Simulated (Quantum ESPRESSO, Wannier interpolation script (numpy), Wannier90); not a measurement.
# 2H RuFBr monolayer: intrinsic Hall effects, part 2 of 3

Aim: the intrinsic anomalous Hall and Nernst conductivities of 2H RuFBr monolayer, and how far they are converged.

Quantum ESPRESSO and Wannier90; PBE with U = 2 eV on Ru, plane waves, spinors with spin–orbit coupling; Wannier interpolation.

So far. Step 3 (Relaxation): Over 12 geometries the lattice constant goes from 3.308 to 3.465 Å and the thickness between the outer atoms from 3.15 to 3.02 Å; the total force ends at 0.009 eV/Å. Step 4 (The state with spin–orbit coupling): The run ends ferromagnetic, in the typed pattern.

### 8. Wannier90

Level of this step: PBE+U plane-wave DFT on spinors with spin-orbit coupling, PseudoDojo norm-conserving fully relativistic potentials; Wannier functions (Wannier90).

The subspace is chosen for smoothness across the zone with the frozen states kept; with no localisation steps the functions are the projections of the trial orbitals on that subspace.

Input file w.win:

```
num_wann = 28
num_bands = 94
exclude_bands = 1-8
dis_win_max = 21.29
dis_froz_max = 1.88
dis_num_iter = 40
dis_conv_tol = 1e-7
dis_mix_ratio = 0.8
num_iter = 0
conv_tol = 1e-6
conv_window = 4
num_print_cycles = 50
guiding_centres = true
spinors = true
spn_formatted = true
write_u_matrices = true
begin projections
f=-0.000000,-0.000000,0.513042:s;d
f=0.333333,0.666667,0.588005:s;p
f=0.333333,0.666667,0.398952:s;p
end projections
begin unit_cell_cart
ang
 3.46534661 0.00000000 0.00000000
 -1.73267331 3.00107820 0.00000000
 0.00000000 0.00000000 15.95000000
end unit_cell_cart
begin atoms_frac
Ru -0.00000000 -0.00000000 0.51304213
F 0.33333333 0.66666667 0.58800549
Br 0.33333333 0.66666667 0.39895238
end atoms_frac
mp_grid = 5 5 1
begin kpoints
 0.0000000000 0.0000000000 0.0000000000
 0.0000000000 0.2000000000 0.0000000000
 0.0000000000 0.4000000000 0.0000000000
 ... (the rest of the uniform mesh)
end kpoints
```

Launch:

```sh
$ OMP_NUM_THREADS=1 mpirun -n 4 wannier90.x w > wannier90.out
```

Log:

```text
[excerpt: banners, tables of k-points and intermediate centres left out]
                                    SYSTEM
                                    ------
                              Lattice Vectors (Ang)
                    a_1     3.465347   0.000000   0.000000
                    a_2    -1.732673   3.001078   0.000000
                    a_3     0.000000   0.000000  15.950000
                   Unit Cell Volume:     165.87643  (Ang^3)
                        Reciprocal-Space Vectors (Ang^-1)
                    b_1     1.813148   1.046821  -0.000000
                    b_2     0.000000   2.093643   0.000000
                    b_3     0.000000  -0.000000   0.393930
 *----------------------------------------------------------------------------*
 |   Site       Fractional Coordinate          Cartesian Coordinate (Ang)     |
 +----------------------------------------------------------------------------+
 | ru   1   0.00000   0.00000   0.51304   |    0.00000   0.00000   8.18302    |
 | f    1   0.33333   0.66667   0.58801   |   -0.00000   2.00072   9.37869    |
 | br   1   0.33333   0.66667   0.39895   |   -0.00000   2.00072   6.36329    |
 *----------------------------------------------------------------------------*
                                ------------
[... cut ...]
  WF centre and spread   10  ( -0.000001, -0.065198,  8.155996 )     1.06761093
  WF centre and spread   11  (  0.000000,  0.038679,  8.168554 )     0.89561213
  WF centre and spread   12  (  0.000000,  0.065266,  8.155996 )     1.06761399
  WF centre and spread   13  ( -0.000015,  2.000728,  9.366761 )     0.46527189
  WF centre and spread   14  ( -0.000015,  2.000728,  9.367324 )     0.44475422
  WF centre and spread   15  ( -0.000000,  2.000719,  9.348670 )     0.58436173
  WF centre and spread   16  ( -0.000000,  2.000719,  9.346048 )     0.58972284
  WF centre and spread   17  (  0.000012,  2.003613,  9.348946 )     0.57787281
  WF centre and spread   18  (  0.000013,  2.002477,  9.353758 )     0.58181516
  WF centre and spread   19  ( -0.000000,  1.997784,  9.348947 )     0.57787141
  WF centre and spread   20  ( -0.000000,  1.998935,  9.353759 )     0.58181273
  WF centre and spread   21  ( -0.000016,  2.000728,  6.370196 )     0.95297909
  WF centre and spread   22  ( -0.000016,  2.000728,  6.370592 )     0.95450615
  WF centre and spread   23  (  0.000000,  2.000719,  6.405674 )     1.78463433
  WF centre and spread   24  ( -0.000001,  2.000720,  6.414257 )     1.71875782
  WF centre and spread   25  (  0.000016,  2.022316,  6.432616 )     1.61844880
  WF centre and spread   26  (  0.000015,  2.012483,  6.410056 )     1.58513986
  WF centre and spread   27  (  0.000000,  1.978409,  6.432616 )     1.61846111
  WF centre and spread   28  ( -0.000000,  1.988539,  6.410055 )     1.58514331
  Sum of centres and spreads ( -0.000055, 32.010301,224.887384 )    30.76960528
         Spreads (Ang^2)       Omega I      =    23.824674334
        ================       Omega D      =     0.039568378
                               Omega OD     =     6.905362511
    Final Spread (Ang^2)       Omega Total  =    30.769605224
 Writing checkpoint file w.chk... done
 *---------------------------------------------------------------------------*
 |                               PLOTTING                                    |
 *---------------------------------------------------------------------------*
 *===========================================================================*
 *===========================================================================*
 All done: wannier90 exiting
```

Hardware: 4 MPI ranks of AMD EPYC 9R45, shared host.

Wannier90's subspace iteration was stopped at its cap, which is common practice; the check of the interpolation is the first test of the model.

Read from the output:

```
gauge-invariant spread : 23.82 Å²
diagonal spread        : 0.03957 Å²
off-diagonal spread    : 6.905 Å²
total spread           : 30.77 Å²
```

### 9. Check of the interpolation

Before any sum the model is held against the path.

Input file w.win:

```
(the same file with)
geninterp = true
```

Launch:

```sh
$ OMP_NUM_THREADS=1 postw90.x w > geninterp.out
```

Log:

```text
[excerpt: banners, tables of k-points and intermediate centres left out]
                                    SYSTEM
                                    ------
                              Lattice Vectors (Ang)
                    a_1     3.465347   0.000000   0.000000
                    a_2    -1.732673   3.001078   0.000000
                    a_3     0.000000   0.000000  15.950000
                   Unit Cell Volume:     165.87643  (Ang^3)
                        Reciprocal-Space Vectors (Ang^-1)
                    b_1     1.813148   1.046821  -0.000000
                    b_2     0.000000   2.093643   0.000000
                    b_3     0.000000  -0.000000   0.393930
 *----------------------------------------------------------------------------*
 |   Site       Fractional Coordinate          Cartesian Coordinate (Ang)     |
 +----------------------------------------------------------------------------+
 | ru   1   0.00000   0.00000   0.51304   |    0.00000   0.00000   8.18302    |
 | f    1   0.33333   0.66667   0.58801   |   -0.00000   2.00072   9.37869    |
 | br   1   0.33333   0.66667   0.39895   |   -0.00000   2.00072   6.36329    |
 *----------------------------------------------------------------------------*
 *-------------------------------- POSTW90 -----------------------------------*
 |  Number of Wannier Functions               :                28             |
 |  Number of electrons per state             :                 1             |
 |  Scissor shift applied to conduction bands :             0.000             |
 |  Number of valence bands                   :       not defined             |
 |  Fermi energy (eV)                         :             0.000             |
 |  Output verbosity (1=low, 5=high)          :                 1             |
[... cut ...]
 *----------------------------------------------------------------------------*
 *----------------------------------------------------------------------------*
 *------------------------Generic Band Interpolation--------------------------*
 |  Compute Properties at given k-points      :                 T             |
 |  Calculate band gradients                  :                 F             |
 |  Write data into a single file             :                 T             |
 *----------------------------------------------------------------------------*
 *---------------------------------- K-MESH ----------------------------------*
 +----------------------------------------------------------------------------+
 |                    Distance to Nearest-Neighbour Shells                    |
 |                    ------------------------------------                    |
 |          Shell             Distance (Ang^-1)          Multiplicity         |
 |          -----             -----------------          ------------         |
 +----------------------------------------------------------------------------+
 | The b-vectors are chosen automatically                                     |
 | The following shells are used:                       1,  2                 |
 +----------------------------------------------------------------------------+
 |                        Shell   # Nearest-Neighbours                        |
 |                        -----   --------------------                        |
 |                          1               2                                 |
 |                          2               6                                 |
 +----------------------------------------------------------------------------+
 | Completeness relation is fully satisfied [Eq. (B1), PRB 56, 12847 (1997)]  |
 +----------------------------------------------------------------------------+
 |                  b_k Vectors (Ang^-1) and Weights (Ang^2)                  |
 |                  ----------------------------------------                  |
 |            No.         b_k(x)      b_k(y)      b_k(z)        w_b           |
 |            ---        --------------------------------     --------        |
 +----------------------------------------------------------------------------+
 |                           b_k Directions (Ang^-1)                          |
 |                           -----------------------                          |
 |            No.           x           y           z                         |
 |            ---        --------------------------------                     |
 +----------------------------------------------------------------------------+
 Reading restart information from file w.chk :
 written on   at 03:06:28 ... done
 *---------------------------------------------------------------------------*
 |                      Generic Band Interpolation routines                  |
 *---------------------------------------------------------------------------*
 |                                All done.                                  |
 *---------------------------------------------------------------------------*
 *===========================================================================*
 *===========================================================================*
 All done: postw90 exiting
```

Wannier model against the run's bands. Electronic bands along the path, in eV, zero at the Fermi level; # counts the bands kept:

```
  point    #15    #16    #17    #18    #19   #20   #21   #22
      Γ  -1.45  -0.69  -0.53  -0.19   1.17  1.34  1.69  1.91
halfway  -1.71  -1.41  -0.88  -0.47   0.87  1.26  1.71  2.22
      M  -2.03  -0.92  -0.85  -0.44   0.75  1.40  2.05  2.46
halfway  -2.06  -0.88  -0.77  -0.53   0.39  1.66  2.09  2.35
      K  -2.07  -0.96  -0.76  -0.14  -0.10  1.83  2.19  2.21
halfway  -1.74  -1.41  -0.86  -0.60   0.79  1.34  1.72  2.29
      Γ  -1.45  -0.69  -0.53  -0.19   1.17  1.34  1.69  1.91
```

The same for DFT:

```csv
point,#15,#16,#17,#18,#19,#20,#21,#22
Γ,-1.45,-0.69,-0.53,-0.19,1.17,1.34,1.69,1.91
M,-2.03,-0.95,-0.86,-0.43,0.74,1.41,2.04,2.47
K,-2.06,-0.95,-0.72,-0.16,-0.08,1.82,2.20,2.22
Γ,-1.45,-0.69,-0.53,-0.19,1.17,1.34,1.69,1.91
```

This step gave:

```yaml
miss_along_the_path_near_the_fermi_energy_r_m_s: 0.0095 eV
miss_along_the_path_near_the_fermi_energy_largest: 0.0377 eV
```

(Part 2 of 3 ends here.)

[Logs and program files are shortened in this print: banners, set-up blocks, solver, clock and traceback lines can be left out without a mark of their own.]

[Logs are printed without paths, hosts, clocks, repeated set-up lines and the standing remarks that a program may print on its own settings, such as how far it seeks lower states.]

[Hosts, paths, dates, database ids (printed as entryN), source tags and the programs' standing remarks are cut or masked in the printed files.]

[Where a cell is said to come from a database of computed structures, the database is the Materials Project.]

[Lattice constants of own cells that a recipe calls measured were typed without a cited source.]

[This study's Quantum ESPRESSO runs used version 7.5.]
